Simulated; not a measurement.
# A low-energy model for IrO2 (1T sheet): bands, U and J, part 2 of 3

How strongly is the local Coulomb interaction screened in IrO2 (1T sheet)?

Non-magnetic PBE, then constrained RPA, plane waves, PAW.

So far. Step 3 (Constrained RPA: Ir t2g, bands v3 to v1, 6×6×1 mesh …): On the Ir t2g shell, screening brings the on-site interaction from 11.6 eV down to U = 3.77 eV.

**4. Constrained RPA: Ir d, bands v3 to c2, 6×6×1 mesh, medium accuracy**

Level of this step: constrained RPA on PBE, plane waves, PAW.

input.yaml reads:

```yaml
crystal:
  lattice:
    - [0.0, 2.22592547, 2.22592547]
    - [2.22592547, -2.22592547, 0.0]
    - [16.6235821, 16.6235821, -16.6235821]
  atoms:
    - { symbol: Ir, position: [0.0, 0.0, 0.3211981356] }
    - { symbol: O, position: [0.3333333333, 0.6666666667, 0.3521343322] }
    - { symbol: O, position: [0.6666666667, 0.3333333333, 0.2902619389] }
  periodic: [true, true, false]
kpoints:
  mp_grid: { grid: [12, 12, 1] }
hamiltonian:
  xc: pbe
scf:
  occupations: { method: gaussian, width: 0.08 }
  n_extra_bands: 19
  max_iter: 150
  lower_state_search: "off"
output:
  crpa:
    kmesh: [6, 6, 1]
    target_bands: [v3, c2]
    projections: [{ species: Ir, l: d, shell: 5 }]
  local_orbitals:
    kmesh: [12, 12, 1]
    orbitals: [{ species: Ir, l: d, shell: 5 }]
    window: { bands: [v3, c2] }
    seedname: lo
```

Launch:

```bash
dft run input.yaml --threads 4 --pin off --max-ram 14745MiB --backend cpu --events-out ev --progress --plain --runs-dir out
```

Numbers of over 12 decimals in the logs are rounded to 6 here.

Log:

```text
[...]
Crystal: 3 atoms, lattice volume = 247.097 Å³
Basis set: ecut = 420 eV, 4789 PW (Γ)
Bands: 34, of which v1, the nominal top of the filled ones, is band 15 counted from 1 (14 counted from 0)
Symmetry: 12 space group operations
[...]
k-points: 19 of 144
[...]
SCF iter   1: F=—  HF=-13066.900538 eV  |F-HF|=—  |Δ(HF+E_count)|=         —  Δρ=2.46e-3  dr2=9.85e-3  ethr=1.77e-3  ⟨swp⟩=10.4  Hψ=4506  notcnv=0  defer=164
[...]
SCF iter   6: F=-13066.902212 eV  HF=-13066.902212 eV  |F-HF|=6.06e-9  |Δ(HF+E_count)|=   2.49e-7  Δρ=2.05e-6  dr2=1.72e-8  ethr=3.45e-10  ⟨swp⟩=27.4  Hψ=7258  notcnv=0
SCF 1 converged in 6 iterations: F = -13066.902212 eV  dr2 = 1.72e-8
[...]
cRPA screening: q 1/36
cRPA screening: q 2/36
cRPA screening: q 8/36 (q-point 3)
cRPA screening: q 14/36 (q-point 4)
cRPA screening: q 17/36 (q-point 8)
cRPA screening: q 23/36 (q-point 9)
cRPA screening: q 35/36 (q-point 15)
SCF converged after 6 iterations
Free energy (F): -13066.902212 eV
[...]
Internal energy: -13066.889723 eV  (E = F + TS)
E sigma→0 (E₀):  -13066.895968 eV
Entropy (-TS):   -0.012489 eV (-4.163 meV/atom)
Fermi energy:    -6.331986 eV
[...]
--- Band table (eV; the first three rows and the last of 19) ---
  k-point 0: bands = [... 11 lower, -9.2520, -8.2535, -8.2535, -5.8350, -1.9310, -1.9310, -1.6618, -0.5280, ... 15 higher]
  k-point 1: bands = [... 11 lower, -9.2570, -7.9057, -7.8943, -5.8002, -2.2695, -2.0175, -1.4374, -0.3430, ... 15 higher]
  k-point 2: bands = [... 11 lower, -9.1235, -7.4634, -7.3944, -5.8315, -2.9466, -2.2217, -0.8028, 0.0882, ... 15 higher]
  k-point 18: bands = [... 11 lower, -9.8820, -8.0471, -6.3758, -6.3758, -3.4124, -3.4124, 4.0603, 4.1759, ... 15 higher]
  the weakly bound empty levels are not read free of the cell's end (no_gap_told)
[...]
bands read: the sum over 34 bands ends inside a degenerate multiplet in 2 slots, whose members it reads at an even weight; the widest, k=14: bands 34 to 35 (counted from 1) at 1/2 each
  χ-basis size per q: N_G = 817..927
[...]
Site 0, 5D, 5 of 5 d orbitals (Wannier functions 1, 2, 3, 4, 5; wannier90's mr 1, 2, 3, 4, 5):
      screened: U = 4.3915 eV, U' = 3.7832 eV, J = 0.2788 eV
      screened d-shell averages: U_bar = F0 = 3.9049 eV, J_bar = 0.4004 eV
      screened, to within: U = 1.3e-2 eV, U' = 1.3e-2 eV, J = 5.1e-4 eV
      screened d-shell averages, to within: U_bar = 1.2e-2 eV, J_bar = 7.7e-4 eV
      bare: V = 11.7130 eV, V' = 10.7932 eV, J = 0.3950 eV
      bare d-shell averages: V_bar = F0 = 10.9771 eV, J_bar = 0.5790 eV
[...]
```

Elapsed: 100 s, on 4 threads of Arm Neoverse V1, shared host; peak memory 1.5 GiB.

This step gave:

```yaml
u: 4.392 eV
u_prime_inter_orbital: 3.783 eV
j: 0.2788 eV
bare_v: 11.71 eV
bare_j: 0.3950 eV
stated_bound_on_u: 0.01269 eV
u_over_bare_v: 0.3749
electrons_in_the_window: 5.000
head_of_the_constrained_inverse_dielectric_matrix: 0.7437
least_eigenvalue_of_the_projection_s_overlap: 0.4797
target_functions: 5
bands_in_the_sums: 34
r_m_s_miss_of_the_model_bands: 0.002193 eV
width_of_the_target_bands: 6.323 eV
weight_of_the_projected_orbitals_in_the_window: 0.6689
```

On the Ir d shell, screening brings the on-site interaction from 11.7 eV down to U = 4.39 eV.

Kanamori averages over each shell's functions. Crpa shells, by row:

| site | element | shell | orbitals | U (eV) | U' (eV) | J (eV) | bare V (eV) | bare V' (eV) | bare J (eV) | bound on U (eV) |
| --- | --- | --- | --- | --- | --- | --- | --- | --- | --- | --- |
| 1 | Ir | 5D | 5 | 4.391 | 3.783 | 0.2788 | 11.71 | 10.79 | 0.395 | 0.01269 |

Density-density elements U_iijj, eV. U matrix, by row:

```
   orbital  Ir1 dz2  Ir1 dxz  Ir1 dyz  Ir1 dx2-y2  Ir1 dxy
   Ir1 dz2    4.267    3.868    3.868       3.593    3.654
   Ir1 dxz    3.868    4.474    3.819       3.725    3.819
   Ir1 dyz    3.868    3.819    4.474       3.725    3.819
Ir1 dx2-y2    3.593    3.725    3.725       4.267     3.94
   Ir1 dxy    3.654    3.819    3.819        3.94    4.474
```

Exchange elements U_ijji, eV. J matrix, by row:

| orbital | Ir1 dz2 | Ir1 dxz | Ir1 dyz | Ir1 dx2-y2 | Ir1 dxy |
| --- | --- | --- | --- | --- | --- |
| Ir1 dz2 | - | 0.226 | 0.226 | 0.337 | 0.306 |
| Ir1 dxz | 0.226 | - | 0.312 | 0.279 | 0.312 |
| Ir1 dyz | 0.226 | 0.312 | - | 0.279 | 0.312 |
| Ir1 dx2-y2 | 0.337 | 0.279 | 0.279 | - | 0.199 |
| Ir1 dxy | 0.306 | 0.312 | 0.312 | 0.199 | - |

Projected local orbitals of the target window. The electronic bands at the labelled points (eV, zero at the Fermi level; # counts the bands kept):

| point | #1 | #2 | #3 | #4 | #5 |
| --- | --- | --- | --- | --- | --- |
| Γ | -1.92 | -1.92 | 0.50 | 4.40 | 4.40 |
| halfway | -0.82 | -0.74 | 0.23 | 2.80 | 3.92 |
| M | -1.30 | -1.05 | -0.55 | 2.65 | 3.96 |
| halfway | -1.48 | -0.66 | -0.06 | 2.69 | 3.46 |
| K | -1.72 | -0.04 | -0.04 | 2.92 | 2.92 |
| halfway | -1.06 | -0.20 | -0.06 | 2.80 | 3.50 |
| Γ | -1.92 | -1.92 | 0.50 | 4.40 | 4.40 |

The same for Kohn-Sham, solved directly:

| point | #1 | #2 | #3 | #4 | #5 |
| --- | --- | --- | --- | --- | --- |
| Γ | -1.92 | -1.92 | 0.50 | 4.40 | 4.40 |
| M | -1.30 | -1.05 | -0.55 | 2.65 | 3.96 |
| K | -1.72 | -0.04 | -0.04 | 2.92 | 2.92 |
| Γ | -1.92 | -1.92 | 0.50 | 4.40 | 4.40 |

The first set of electronic bands as a text plot (rows in eV, shown from -1.9 to 2.9 only):

```
    2.8 |         **                 *****************
    2.6 |           *****************
    2.4 |
    2.2 |
    2.0 |
    1.8 |
    1.6 |
    1.4 |
    1.2 |
    1.0 |
    0.8 |
    0.6 | ******                                           *****
    0.4 |*      **                                       **     *
    0.2 |         **                       *******    ***
    0.0 |           **             ********       ****
   -0.2 |                         *   ***  **       **
   -0.4 |             **       ***   *            **  ***
   -0.6 |           ***********    **        *****
   -0.8 |       ****  ****      ***                      **
   -1.0 |       **        ******               *******
   -1.2 |     **          *****                       *******
   -1.4 |   **                 *****         **            **
   -1.6 |                           *********                ***
   -1.8 |***                                                 ****
         Γ                   M           K                      Γ
```

Onsite levels, by row:

```
   orbital  level less Fermi level (eV)
   Ir1 dz2                        3.002
   Ir1 dxz                      -0.4562
   Ir1 dyz                      -0.4562
Ir1 dx2-y2                        3.002
   Ir1 dxy                      -0.4562
```

Largest distinct elements between sites. Hoppings, by row:

```csv
from,to,cell,distance (Å),t (eV)
Ir1 dz2,Ir1 dxy,0 -1 0,3.148,0.4148
Ir1 dx2-y2,Ir1 dyz,-1 0 0,3.148,-0.3593
Ir1 dx2-y2,Ir1 dx2-y2,0 -1 0,3.148,0.2843
Ir1 dxz,Ir1 dz2,1 1 0,3.148,0.2074
Ir1 dxy,Ir1 dxy,0 1 0,3.148,0.2046
Ir1 dz2,Ir1 dx2-y2,1 1 0,3.148,-0.1993
Ir1 dz2,Ir1 dz2,0 1 0,3.148,-0.176
Ir1 dxy,Ir1 dyz,1 1 0,3.148,-0.1694
Ir1 dxz,Ir1 dxz,-2 -2 0,6.296,-0.102
Ir1 dx2-y2,Ir1 dx2-y2,0 2 0,6.296,0.0841
Ir1 dyz,Ir1 dxz,-2 -1 0,5.452,-0.08
Ir1 dxz,Ir1 dxy,0 -1 0,3.148,-0.0742
```

**5. Constrained RPA: Ir t2g + anion p, bands v9 to v1, 6×6×1 mesh, medium accuracy**

input.yaml, the sections that differ from step 4:

```yaml
output:
  crpa:
    kmesh: [6, 6, 1]
    target_bands: [v9, v1]
    projections:
      - { species: Ir, l: d, shell: 5, orbitals: [dxz, dyz, dxy] }
      - { species: O, l: p, shell: 2 }
  local_orbitals:
    kmesh: [12, 12, 1]
    orbitals:
      - { species: Ir, l: d, shell: 5, orbitals: [dxz, dyz, dxy] }
      - { species: O, l: p, shell: 2 }
    window: { bands: [v9, v1] }
    seedname: lo
# crystal, kpoints, hamiltonian, scf: as in step 4
```

Log:

```text
[...]
Crystal: 3 atoms, lattice volume = 247.097 Å³
Basis set: ecut = 420 eV, 4789 PW (Γ)
Bands: 34, of which v1, the nominal top of the filled ones, is band 15 counted from 1 (14 counted from 0)
Symmetry: 12 space group operations
[...]
k-points: 19 of 144
[...]
SCF iter   1: F=—  HF=-13066.900538 eV  |F-HF|=—  |Δ(HF+E_count)|=         —  Δρ=2.46e-3  dr2=9.85e-3  ethr=1.77e-3  ⟨swp⟩=10.4  Hψ=4506  notcnv=0  defer=164
[...]
SCF iter   6: F=-13066.902212 eV  HF=-13066.902212 eV  |F-HF|=6.06e-9  |Δ(HF+E_count)|=   2.49e-7  Δρ=2.05e-6  dr2=1.72e-8  ethr=3.45e-10  ⟨swp⟩=27.4  Hψ=7258  notcnv=0
SCF 1 converged in 6 iterations: F = -13066.902212 eV  dr2 = 1.72e-8
[...]
cRPA screening: q 1/36
cRPA screening: q 2/36
cRPA screening: q 6/36 (q-point 3)
cRPA screening: q 10/36 (q-point 4)
cRPA screening: q 12/36 (q-point 8)
cRPA screening: q 14/36 (q-point 9)
cRPA screening: q 18/36 (q-point 10)
cRPA screening: q 22/36 (q-point 11)
cRPA screening: q 26/36 (q-point 12)
cRPA screening: q 28/36 (q-point 15)
cRPA screening: q 30/36 (q-point 16)
cRPA screening: q 34/36 (q-point 17)
cRPA screening: q 36/36 (q-point 22)
SCF converged after 6 iterations
Free energy (F): -13066.902212 eV
[...]
Internal energy: -13066.889723 eV  (E = F + TS)
E sigma→0 (E₀):  -13066.895968 eV
Entropy (-TS):   -0.012489 eV (-4.163 meV/atom)
Fermi energy:    -6.331986 eV
[...]
--- Band table (eV; the first three rows and the last of 19) ---
  k-point 0: bands = [... 11 lower, -9.2520, -8.2535, -8.2535, -5.8350, -1.9310, -1.9310, -1.6618, -0.5280, ... 15 higher]
  k-point 1: bands = [... 11 lower, -9.2570, -7.9057, -7.8943, -5.8002, -2.2695, -2.0175, -1.4374, -0.3430, ... 15 higher]
  k-point 2: bands = [... 11 lower, -9.1235, -7.4634, -7.3944, -5.8315, -2.9466, -2.2217, -0.8028, 0.0882, ... 15 higher]
  k-point 18: bands = [... 11 lower, -9.8820, -8.0471, -6.3758, -6.3758, -3.4124, -3.4124, 4.0603, 4.1759, ... 15 higher]
  the weakly bound empty levels are not read free of the cell's end (no_gap_told)
[...]
χ-basis size per q: N_G = 817..927
[...]
Each shell's averages of U are screened by what lies outside the whole window alone: parameters of one model of all the shells.
    Site 0, 5D, 3 of 5 d orbitals (Wannier functions 1, 2, 3; wannier90's mr 2, 3, 5):
      screened: U = 5.1631 eV, U' = 4.1514 eV, J = 0.4701 eV
      screened, to within: U = 9.6e-3 eV, U' = 9.6e-3 eV, J = 7.7e-4 eV
      bare: V = 15.4705 eV, V' = 14.1037 eV, J = 0.6544 eV
    Site 1, 2P, 3 of 3 p orbitals (Wannier functions 4, 5, 6; wannier90's mr 1, 2, 3):
      screened: U = 5.8145 eV, U' = 4.5050 eV, J = 0.5998 eV
      screened, to within: U = 1.9e-2 eV, U' = 1.9e-2 eV, J = 1.1e-3 eV
      bare: V = 17.4557 eV, V' = 15.5761 eV, J = 0.8468 eV
    Site 2, 2P, 3 of 3 p orbitals (Wannier functions 7, 8, 9; wannier90's mr 1, 2, 3):
      screened: U = 5.8145 eV, U' = 4.5050 eV, J = 0.5998 eV
      screened, to within: U = 1.9e-2 eV, U' = 1.9e-2 eV, J = 1.1e-3 eV
      bare: V = 17.4557 eV, V' = 15.5761 eV, J = 0.8468 eV
[...]
```

It took 3.5 min on 4 threads; peak memory 1.6 GiB.

This step gave:

```yaml
u: 5.163 eV
u_prime_inter_orbital: 4.151 eV
j: 0.4701 eV
bare_v: 15.47 eV
bare_j: 0.6544 eV
stated_bound_on_u: 0.009586 eV
u_over_bare_v: 0.3337
electrons_in_the_window: 17.00
head_of_the_constrained_inverse_dielectric_matrix: 0.7026
least_eigenvalue_of_the_projection_s_overlap: 0.4464
target_functions: 9
bands_in_the_sums: 30
r_m_s_miss_of_the_model_bands: 4.18e-5 eV
width_of_the_target_bands: 8.514 eV
weight_of_the_projected_orbitals_in_the_window: 0.9577
```

On the Ir t2g shell, screening brings the on-site interaction from 15.5 eV down to U = 5.16 eV.

Kanamori averages over each shell's functions. Crpa shells, by row:

```
site  element  shell  orbitals  U (eV)  U' (eV)  J (eV)  bare V (eV)  bare V' (eV)  bare J (eV)  bound on U (eV)
   1       Ir     5D         3   5.163    4.151  0.4701        15.47          14.1       0.6544         0.009586
   2        O     2P         3   5.815    4.505  0.5998        17.46         15.58       0.8468           0.0185
   3        O     2P         3   5.815    4.505  0.5998        17.46         15.58       0.8468           0.0185
```

Projected local orbitals of the target window. Electronic bands along the path, in eV, zero at the Fermi level; # counts the bands kept:

```
  point     #5     #6     #7     #8     #9
      Γ  -2.92  -2.92  -1.92  -1.92   0.50
halfway  -4.17  -2.70  -0.82  -0.74   0.23
      M  -4.23  -2.87  -1.30  -1.05  -0.55
halfway  -4.32  -3.15  -1.48  -0.66  -0.06
      K  -4.28  -3.55  -1.72  -0.04  -0.04
halfway  -4.73  -2.49  -1.06  -0.20  -0.06
      Γ  -2.92  -2.92  -1.92  -1.92   0.50
```

The same for Kohn-Sham, solved directly:

| point | #5 | #6 | #7 | #8 | #9 |
| --- | --- | --- | --- | --- | --- |
| Γ | -2.92 | -2.92 | -1.92 | -1.92 | 0.50 |
| M | -4.23 | -2.87 | -1.30 | -1.05 | -0.55 |
| K | -4.28 | -3.55 | -1.72 | -0.04 | -0.04 |
| Γ | -2.92 | -2.92 | -1.92 | -1.92 | 0.50 |

The first set of electronic bands as a text plot (rows in eV):

```
    0.4 |***********                                  ***********
    0.0 |           **             *******************
   -0.3 |             **      *****  ***   **     *******
   -0.7 |         ************    ***        *****       **
   -1.1 |     ****      **********             **********
   -1.4 |   **              *********        **          ****
   -1.8 |***                         ********                ****
   -2.1 |
   -2.5 |                                         *********
   -2.8 |*************************             ***         ******
   -3.2 | **                      ****       **              ***
   -3.5 |   ****                      *******              **
   -3.9 |       **                                         **
   -4.2 |     **  ********************************       **
   -4.6 |       **    **********   ***       **   *******
   -5.0 |         ****      *******            *****
   -5.3 |                 **       *
   -5.7 |               **          *
   -6.0 |       ********             ***     **       *****
   -6.4 |*******          *********     *  **  *******     ******
   -6.7 |           ******         *****************
   -7.1 |         ****               ***     *****  *****
   -7.4 |     ****    **           **                    **
   -7.8 |*****          ***********                        ******
         Γ                   M           K                      Γ
```

[end of part 2 of 3]

[Paths, hosts, dates, memory and timing lines, banners, echoed tables and standing remarks are left out of the program output.]

[Logs are printed without paths, hosts, clocks, repeated set-up lines and the standing remarks that a program may print on its own settings, such as how far it seeks lower states.]

[Runs of the session that timed out or met a known fault of the program may be left out.]

[Hosts, paths, dates, database ids (printed as entryN), source tags and the programs' standing remarks are cut or masked in the printed files.]
